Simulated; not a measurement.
System: MgI2/MgI2 (1T bilayer).

The cell holds 6 atoms: 2 Mg and 4 I. Cell: a = 4.129 Å, b = 4.129 Å, c = 43.600 Å, α = 90.0°, β = 90.0°, γ = 120.0°. It derives from I2Mg1. Regions: layer 1 (MgI2), 3 atoms (1 Mg and 2 I); layer 2 (MgI2), 3 atoms (1 Mg and 2 I). Vacuum lies along c.

```xyz
6
Lattice="4.1288 0.0000 0.0000 -2.0644 3.5756 0.0000 0.0000 0.0000 43.6000" Properties=species:S:1:pos:R:3
Mg    0.0000    0.0000   18.3773
I     0.0000    2.3837   20.0542
I     2.0644    1.1919   16.6975
Mg    2.0644    1.1919   25.2224
I     0.0000    2.3837   26.9025
I     0.0000    0.0000   23.5459
```

The structure was relaxed with PBE-D3(BJ). At the settings of the band run the largest force is still 0.10 eV/Å. The runs that relaxed it are not among those shown. Spin-orbit coupling is left out unless a run names it. PAW set soft_2, made with PBE.

Gaps computed with an electronic-structure code without a self-energy: PBE 3.54 eV and HSE06 4.50 eV.

What gap should G0W0 on PBE give (3×3×1 mesh, 949 empty bands, screening to 75 eV, default PAW files)?

About 5.70 eV: on its mesh the run moves the gap from 3.94 eV by +1.75 eV. Among the scalar-relativistic levels given, HSE06 is nearest (−1.20 eV). Bands and cutoff are finite, so the gap is not at the basis limit. The miss can reach some tenths of an eV and take either sign; the mesh is an error of its own. The mesh in the plane is coarse for a sheet; gap and any exciton binding can still move on denser ones. The many-body steps are scalar-relativistic: spin-orbit coupling is not in them.

Wall times of the underlying runs (MgI2, 6 atoms, cutoff 420 eV), all on 4 threads of Arm Neoverse V1, shared host:

| run | level | k-mesh | empty bands | screening cutoff | frequencies | wall time |
| --- | --- | --- | --- | --- | --- | --- |
| SCF and bands | PBE | 6×6×1 | – | – | – | 22 s |
| G0W0 | PBE | 3×3×1 | 949 | 75 eV | contour deformation | 12 min |
| SCF and bands | HSE06 | 3×3×1 | – | – | – | 2.1 min |

[Paths, hosts, dates, memory and timing lines, banners, echoed tables and standing remarks are left out of the program output.]

[Logs are printed without paths, hosts, clocks, repeated set-up lines and the standing remarks that a program may print on its own settings, such as how far it seeks lower states.]

[Runs of the session that timed out or met a known fault of the program may be left out.]

[Cells called generated may have been cut or substituted from an entry of the Crystallography Open Database or the Materials Project.]

[Hosts, paths, dates, database ids (printed as entryN), source tags and the programs' standing remarks are cut or masked in the printed files.]
